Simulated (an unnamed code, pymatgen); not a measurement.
# Simulating diffraction from VInSi

Aim: the powder lines of VInSi, from the structure by a short script. The structure is made up (other elements in a known structure type) and was relaxed with DFT (PBEsol) in that symmetry; it need not be stable.

Library: pymatgen 2026.9.24; kinematic powder X-ray diffraction, neutral independent atoms without anomalous dispersion, Lorentz-polarisation factor of an unpolarised beam without monochromator.

## Run 1: Co Kα (mean) X-rays, λ = 1.79026 Å

File sample.cif:

```cif
data_sample
_cell_length_a 3.27596
_cell_length_b 3.27596
_cell_length_c 9.97869
_cell_angle_alpha 90.0000
_cell_angle_beta 90.0000
_cell_angle_gamma 90.0000
_space_group_name_H-M_alt 'P4/nmm'
_space_group_IT_number 129
loop_
_space_group_symop_operation_xyz
  'x,y,z'
  '-y+1/2,x+1/2,z'
  '-x,-y,z'
  'y+1/2,-x+1/2,z'
  'x+1/2,-y+1/2,-z'
  '-y,-x,-z'
  '-x+1/2,y+1/2,-z'
  'y,x,-z'
  '-x+1/2,-y+1/2,-z'
  'y,-x,-z'
  'x+1/2,y+1/2,-z'
  '-y,x,-z'
  '-x,y,z'
  'y+1/2,x+1/2,z'
  'x,-y,z'
  '-y+1/2,-x+1/2,z'
loop_
_atom_site_label
_atom_site_type_symbol
_atom_site_fract_x
_atom_site_fract_y
_atom_site_fract_z
_atom_site_occupancy
  In1 In 0.000000 0.500000 0.73287 1
  V1 V 0.000000 0.500000 0.44831 1
  Si1 Si 0.500000 0.500000 0.000000 1
```

File run.py:

```python
from pymatgen.analysis.diffraction.xrd import XRDCalculator
from pymatgen.core import Structure

s = Structure.from_file("sample.cif")
print(s.composition.formula, "|", len(s), "sites | density %.3f g/cm^3" % s.density)
calc = XRDCalculator(wavelength="CoKa", debye_waller_factors={"In": 0.51, "V": 0.5, "Si": 0.74})
pat = calc.get_pattern(s, two_theta_range=(10, 105))
print("2theta      d       I   hkl x multiplicity")
for tt, d, i, hkls in zip(pat.x, pat.d_hkls, pat.y, pat.hkls):
    if i >= 2:
        print("%7.3f %7.4f %7.2f  " % (tt, d, i) + " ".join("(" + " ".join(map(str, h["hkl"])) + ")x%d" % h["multiplicity"] for h in hkls))
```

```console
$ python run.py
```

```text
V2 In2 Si2 | 6 sites | density 6.012 g/cm^3
2theta      d       I   hkl x multiplicity
 10.293  9.9787   37.16  (0 0 1)x2
 20.671  4.9893   14.08  (0 0 2)x2
 31.223  3.3262    4.26  (0 0 3)x2
 33.427  3.1125  100.00  (1 0 1)x8
 42.055  2.4947   28.99  (0 0 4)x2
 45.103  2.3340   99.86  (1 0 3)x8
 45.464  2.3165   40.53  (1 1 0)x4
 46.744  2.2565   29.81  (1 1 1)x8
 50.433  2.1010   32.51  (1 1 2)x8
 53.617  1.9847   23.52  (1 0 4)x8
 63.363  1.7044    4.09  (1 0 5)x8
 63.650  1.6975   12.43  (1 1 4)x8
 65.126  1.6631    2.41  (0 0 6)x2
 66.252  1.6380   24.25  (2 0 0)x4
 70.224  1.5563    2.57  (2 0 2)x8
 72.602  1.5120    7.15  (1 1 5)x8
 76.273  1.4495   17.52  (2 1 1)x16
 77.795  1.4255    3.88  (0 0 7)x2
 81.650  1.3692   15.34  (2 0 4)x8
 82.993  1.3510   13.13  (1 1 6)x8
 83.769  1.3408   30.00  (2 1 3)x16
 86.440  1.3071    9.11  (1 0 7)x8
 90.236  1.2633    9.98  (2 1 4)x16
 95.005  1.2141    3.52  (1 1 7)x8
 98.566  1.1810    2.96  (2 1 5)x16
100.175  1.1670    3.33  (2 0 6)x8
100.330  1.1657    6.17  (1 0 8)x8
101.220  1.1582    8.79  (2 2 0)x4
```

It took 1.7 s on 4 threads of Arm Neoverse V1 (shared host), peak memory 0.17 GiB.

28 lines are printed; the strongest is 101 at 33.43° (d = 3.112 Å).

## Run 2: Co Kα (mean) X-rays, λ = 1.79026 Å

sample.cif:

```cif
data_sample
_cell_length_a 3.27596
_cell_length_b 3.27597
_cell_length_c 9.97872
_cell_angle_alpha 89.7135
_cell_angle_beta 90.0000
_cell_angle_gamma 90.0000
_space_group_name_H-M_alt 'P 1'
_space_group_IT_number 1
loop_
_space_group_symop_operation_xyz
  'x,y,z'
loop_
_atom_site_label
_atom_site_type_symbol
_atom_site_fract_x
_atom_site_fract_y
_atom_site_fract_z
_atom_site_occupancy
  In1 In 0.000000 0.500000 0.73287 1
  In2 In 0.500000 0.000000 0.26713 1
  V1 V 0.000000 0.500000 0.44831 1
  V2 V 0.500000 0.000000 0.55169 1
  Si1 Si 0.500000 0.500000 0.000000 1
  Si2 Si 0.000000 0.000000 0.000000 1
```

```console
$ python run.py
```

```text
V2 In2 Si2 | 6 sites | density 6.012 g/cm^3
2theta      d       I   hkl x multiplicity
 10.293  9.9786   74.32  (0 0 1)x2
 20.671  4.9893   28.15  (0 0 2)x2
 31.223  3.3262    8.52  (0 0 3)x2
 33.377  3.1171   50.20  (0 1 1)x2
 33.427  3.1125  100.00  (1 0 1)x4
 33.479  3.1079   49.80  (0 1 -1)x2
 42.055  2.4946   57.98  (0 0 4)x2
 44.984  2.3399   50.33  (0 1 3)x2
 45.103  2.3340   99.86  (1 0 3)x4
 45.222  2.3282   49.53  (0 1 -3)x2
 45.464  2.3164   81.05  (1 1 0)x4
 46.705  2.2582   29.88  (1 1 1)x4
 46.783  2.2547   29.73  (1 1 -1)x4
 50.360  2.1039   32.65  (1 1 2)x4
 50.506  2.0982   32.36  (1 1 -2)x4
 53.478  1.9895   11.86  (0 1 4)x2
 53.617  1.9847   23.51  (1 0 4)x4
 53.757  1.9799   11.66  (0 1 -4)x2
 63.206  1.7082    2.06  (0 1 5)x2
 63.364  1.7044    4.09  (1 0 5)x4
 63.521  1.7006    2.03  (0 1 -5)x2
 63.525  1.7005   12.51  (1 1 4)x4
 63.776  1.6945   12.35  (1 1 -4)x4
 65.126  1.6631    4.81  (0 0 6)x2
 66.252  1.6380   24.25  (2 0 0)x2
 66.253  1.6380   24.25  (0 2 0)x2
 70.225  1.5563    2.57  (2 0 2)x4
 72.455  1.5146    7.20  (1 1 5)x4
 72.749  1.5093    7.11  (1 1 -5)x4
 76.216  1.4504    8.78  (1 2 1)x4
 76.244  1.4500    8.77  (2 1 1)x4
 76.302  1.4490    8.75  (2 1 -1)x4
[... 25 lines left out ...]
```

Time and hardware: 1.8 s on 4 threads of Arm Neoverse V1 (shared host), peak memory 0.17 GiB.

57 lines are printed; the strongest is 101 at 33.43° (d = 3.112 Å), with strain component yz (engineering shear), fractional coordinates held, strain = 0.005.

## Run 3: Co Kα (mean) X-rays, λ = 1.79026 Å

Changes to sample.cif:

```diff
@@ -3,3 +3,3 @@
-_cell_length_b 3.27597
-_cell_length_c 9.97872
-_cell_angle_alpha 89.7135
+_cell_length_b 3.27600
+_cell_length_c 9.97882
+_cell_angle_alpha 89.4270
```

```console
$ python run.py
```

```text
V2 In2 Si2 | 6 sites | density 6.012 g/cm^3
2theta      d       I   hkl x multiplicity
 10.294  9.9783   74.31  (0 0 1)x2
 20.671  4.9892   28.15  (0 0 2)x2
 31.224  3.3261    8.52  (0 0 3)x2
 33.327  3.1217   50.40  (0 1 1)x2
 33.428  3.1125  100.00  (1 0 1)x4
 33.531  3.1032   49.60  (0 1 -1)x2
 42.057  2.4946   57.98  (0 0 4)x2
 44.866  2.3457   50.73  (0 1 3)x2
 45.104  2.3340   99.86  (1 0 3)x4
 45.342  2.3224   49.14  (0 1 -3)x2
 45.465  2.3164   81.05  (1 1 0)x4
 46.668  2.2599   29.96  (1 1 1)x4
 46.822  2.2529   29.65  (1 1 -1)x4
 50.288  2.1067   32.79  (1 1 2)x4
 50.580  2.0954   32.22  (1 1 -2)x4
 53.340  1.9943   11.96  (0 1 4)x2
 53.618  1.9847   23.51  (1 0 4)x4
 53.898  1.9751   11.56  (0 1 -4)x2
 63.051  1.7119    2.08  (0 1 5)x2
 63.365  1.7043    4.09  (1 0 5)x4
 63.401  1.7035   12.59  (1 1 4)x4
 63.680  1.6968    2.02  (0 1 -5)x2
 63.902  1.6915   12.28  (1 1 -4)x4
 65.128  1.6631    4.81  (0 0 6)x2
 66.252  1.6380   24.25  (2 0 0)x2
 66.255  1.6379   24.25  (0 2 0)x2
 70.225  1.5563    2.57  (2 0 2)x4
 72.309  1.5173    7.24  (1 1 5)x4
 72.898  1.5067    7.07  (1 1 -5)x4
 76.160  1.4513    8.79  (1 2 1)x4
 76.216  1.4504    8.78  (2 1 1)x4
 76.332  1.4486    8.74  (2 1 -1)x4
[... 25 lines left out ...]
```

It took 1.8 s on 4 threads of Arm Neoverse V1, on a shared host, peak memory 0.17 GiB.

57 lines are printed; the strongest is 101 at 33.43° (d = 3.112 Å), with strain component yz (engineering shear), fractional coordinates held, strain = 0.01.

## Run 4: Co Kα (mean) X-rays, λ = 1.79026 Å

Changes to sample.cif:

```diff
@@ -3,3 +3,3 @@
-_cell_length_b 3.27600
-_cell_length_c 9.97882
-_cell_angle_alpha 89.4270
+_cell_length_b 3.27612
+_cell_length_c 9.97919
+_cell_angle_alpha 88.8541
```

```console
$ python run.py
```

```text
V2 In2 Si2 | 6 sites | density 6.012 g/cm^3
2theta      d       I   hkl x multiplicity
 10.295  9.9772   74.30  (0 0 1)x2
 20.674  4.9886   28.15  (0 0 2)x2
 31.228  3.3257    8.51  (0 0 3)x2
 33.228  3.1307   50.80  (0 1 1)x2
 33.428  3.1125  100.00  (1 0 1)x4
 33.636  3.0938   49.19  (0 1 -1)x2
 42.062  2.4943   57.96  (0 0 4)x2
 44.632  2.3574   51.53  (0 1 3)x2
 45.107  2.3339   99.84  (1 0 3)x4
 45.468  2.3163   81.03  (1 1 0)x4
 45.584  2.3107   48.36  (0 1 -3)x2
 46.593  2.2633   30.11  (1 1 1)x4
 46.902  2.2493   29.49  (1 1 -1)x4
 50.146  2.1123   33.08  (1 1 2)x4
 50.729  2.0896   31.94  (1 1 -2)x4
 53.065  2.0038   12.16  (0 1 4)x2
 53.623  1.9845   23.51  (1 0 4)x4
 54.182  1.9656   11.37  (0 1 -4)x2
 62.743  1.7195    2.11  (0 1 5)x2
 63.155  1.7094   12.75  (1 1 4)x4
 63.371  1.7042    4.09  (1 0 5)x4
 64.158  1.6855   12.12  (1 1 -4)x4
 65.137  1.6629    4.81  (0 0 6)x2
 66.252  1.6380   24.26  (2 0 0)x2
 66.264  1.6377   24.24  (0 2 0)x2
 70.226  1.5562    2.57  (2 0 2)x4
 72.022  1.5225    7.32  (1 1 5)x4
 73.199  1.5013    6.98  (1 1 -5)x4
 76.053  1.4531    8.83  (1 2 1)x4
 76.160  1.4513    8.79  (2 1 1)x4
 76.392  1.4476    8.72  (2 1 -1)x4
 76.515  1.4456    8.68  (1 2 -1)x4
[... 24 lines left out ...]
```

Time and hardware: 1.8 s on 4 threads of Arm Neoverse V1, on a shared host, peak memory 0.17 GiB.

56 lines are printed; the strongest is 101 at 33.43° (d = 3.112 Å), with strain component yz (engineering shear), fractional coordinates held, strain = 0.02.

## Run 5: Co Kα (mean) X-rays, λ = 1.79026 Å

sample.cif:

```cif
data_sample
_cell_length_a 3.24320
_cell_length_b 3.24320
_cell_length_c 9.87891
_cell_angle_alpha 90.0000
_cell_angle_beta 90.0000
_cell_angle_gamma 90.0000
_space_group_name_H-M_alt 'P4/nmm'
_space_group_IT_number 129
loop_
_space_group_symop_operation_xyz
  'x,y,z'
  '-y+1/2,x+1/2,z'
  '-x,-y,z'
  'y+1/2,-x+1/2,z'
  'x+1/2,-y+1/2,-z'
  '-y,-x,-z'
  '-x+1/2,y+1/2,-z'
  'y,x,-z'
  '-x+1/2,-y+1/2,-z'
  'y,-x,-z'
  'x+1/2,y+1/2,-z'
  '-y,x,-z'
  '-x,y,z'
  'y+1/2,x+1/2,z'
  'x,-y,z'
  '-y+1/2,-x+1/2,z'
loop_
_atom_site_label
_atom_site_type_symbol
_atom_site_fract_x
_atom_site_fract_y
_atom_site_fract_z
_atom_site_occupancy
  In1 In 0.000000 0.500000 0.73287 1
  V1 V 0.000000 0.500000 0.44831 1
  Si1 Si 0.500000 0.500000 0.000000 1
```

```console
$ python run.py
```

```text
V2 In2 Si2 | 6 sites | density 6.196 g/cm^3
2theta      d       I   hkl x multiplicity
 10.397  9.8789   37.39  (0 0 1)x2
 20.882  4.9395   14.17  (0 0 2)x2
 31.546  3.2930    4.26  (0 0 3)x2
 33.775  3.0814  100.00  (1 0 1)x8
 42.500  2.4697   28.88  (0 0 4)x2
 45.584  2.3107   99.40  (1 0 3)x8
 45.950  2.2933   40.34  (1 1 0)x4
 47.245  2.2339   29.62  (1 1 1)x8
 50.979  2.0800   32.33  (1 1 2)x8
 54.203  1.9649   23.34  (1 0 4)x8
 64.079  1.6873    4.07  (1 0 5)x8
 64.370  1.6805   12.33  (1 1 4)x8
 65.866  1.6465    2.38  (0 0 6)x2
 67.009  1.6216   24.05  (2 0 0)x4
 71.040  1.5407    2.55  (2 0 2)x8
 73.454  1.4969    7.10  (1 1 5)x8
 77.185  1.4350   17.42  (2 1 1)x16
 78.732  1.4113    3.85  (0 0 7)x2
 82.654  1.3555   15.29  (2 0 4)x8
 84.021  1.3375   13.10  (1 1 6)x8
 84.811  1.3274   29.92  (2 1 3)x16
 87.533  1.2941    9.10  (1 0 7)x8
 91.404  1.2507   10.00  (2 1 4)x16
 96.275  1.2019    3.54  (1 1 7)x8
 99.921  1.1692    3.01  (2 1 5)x16
101.569  1.1553    3.38  (2 0 6)x8
101.728  1.1540    6.26  (1 0 8)x8
102.641  1.1466    8.92  (2 2 0)x4
```

Run time: 1.8 s on 4 threads of Arm Neoverse V1, on a shared host, peak memory 0.17 GiB.

28 lines are printed; the strongest is 101 at 33.77° (d = 3.081 Å), with all axes scaled by 0.99.

**Reading.** The cell of run 1 is tetragonal, P4/nmm. In the true structure no condition holds for general hkl: the lattice is primitive. Further conditions: hk0: h+k=2n (conditions on zones mark glide planes, those on rows screw axes). Absences alone leave P4/n and P4/nmm; intensities must choose among them.

[Logs are printed without paths, hosts, clocks, repeated set-up lines and the standing remarks that a program may print on its own settings, such as how far it seeks lower states.]

[A formula made up here can match a known compound.]
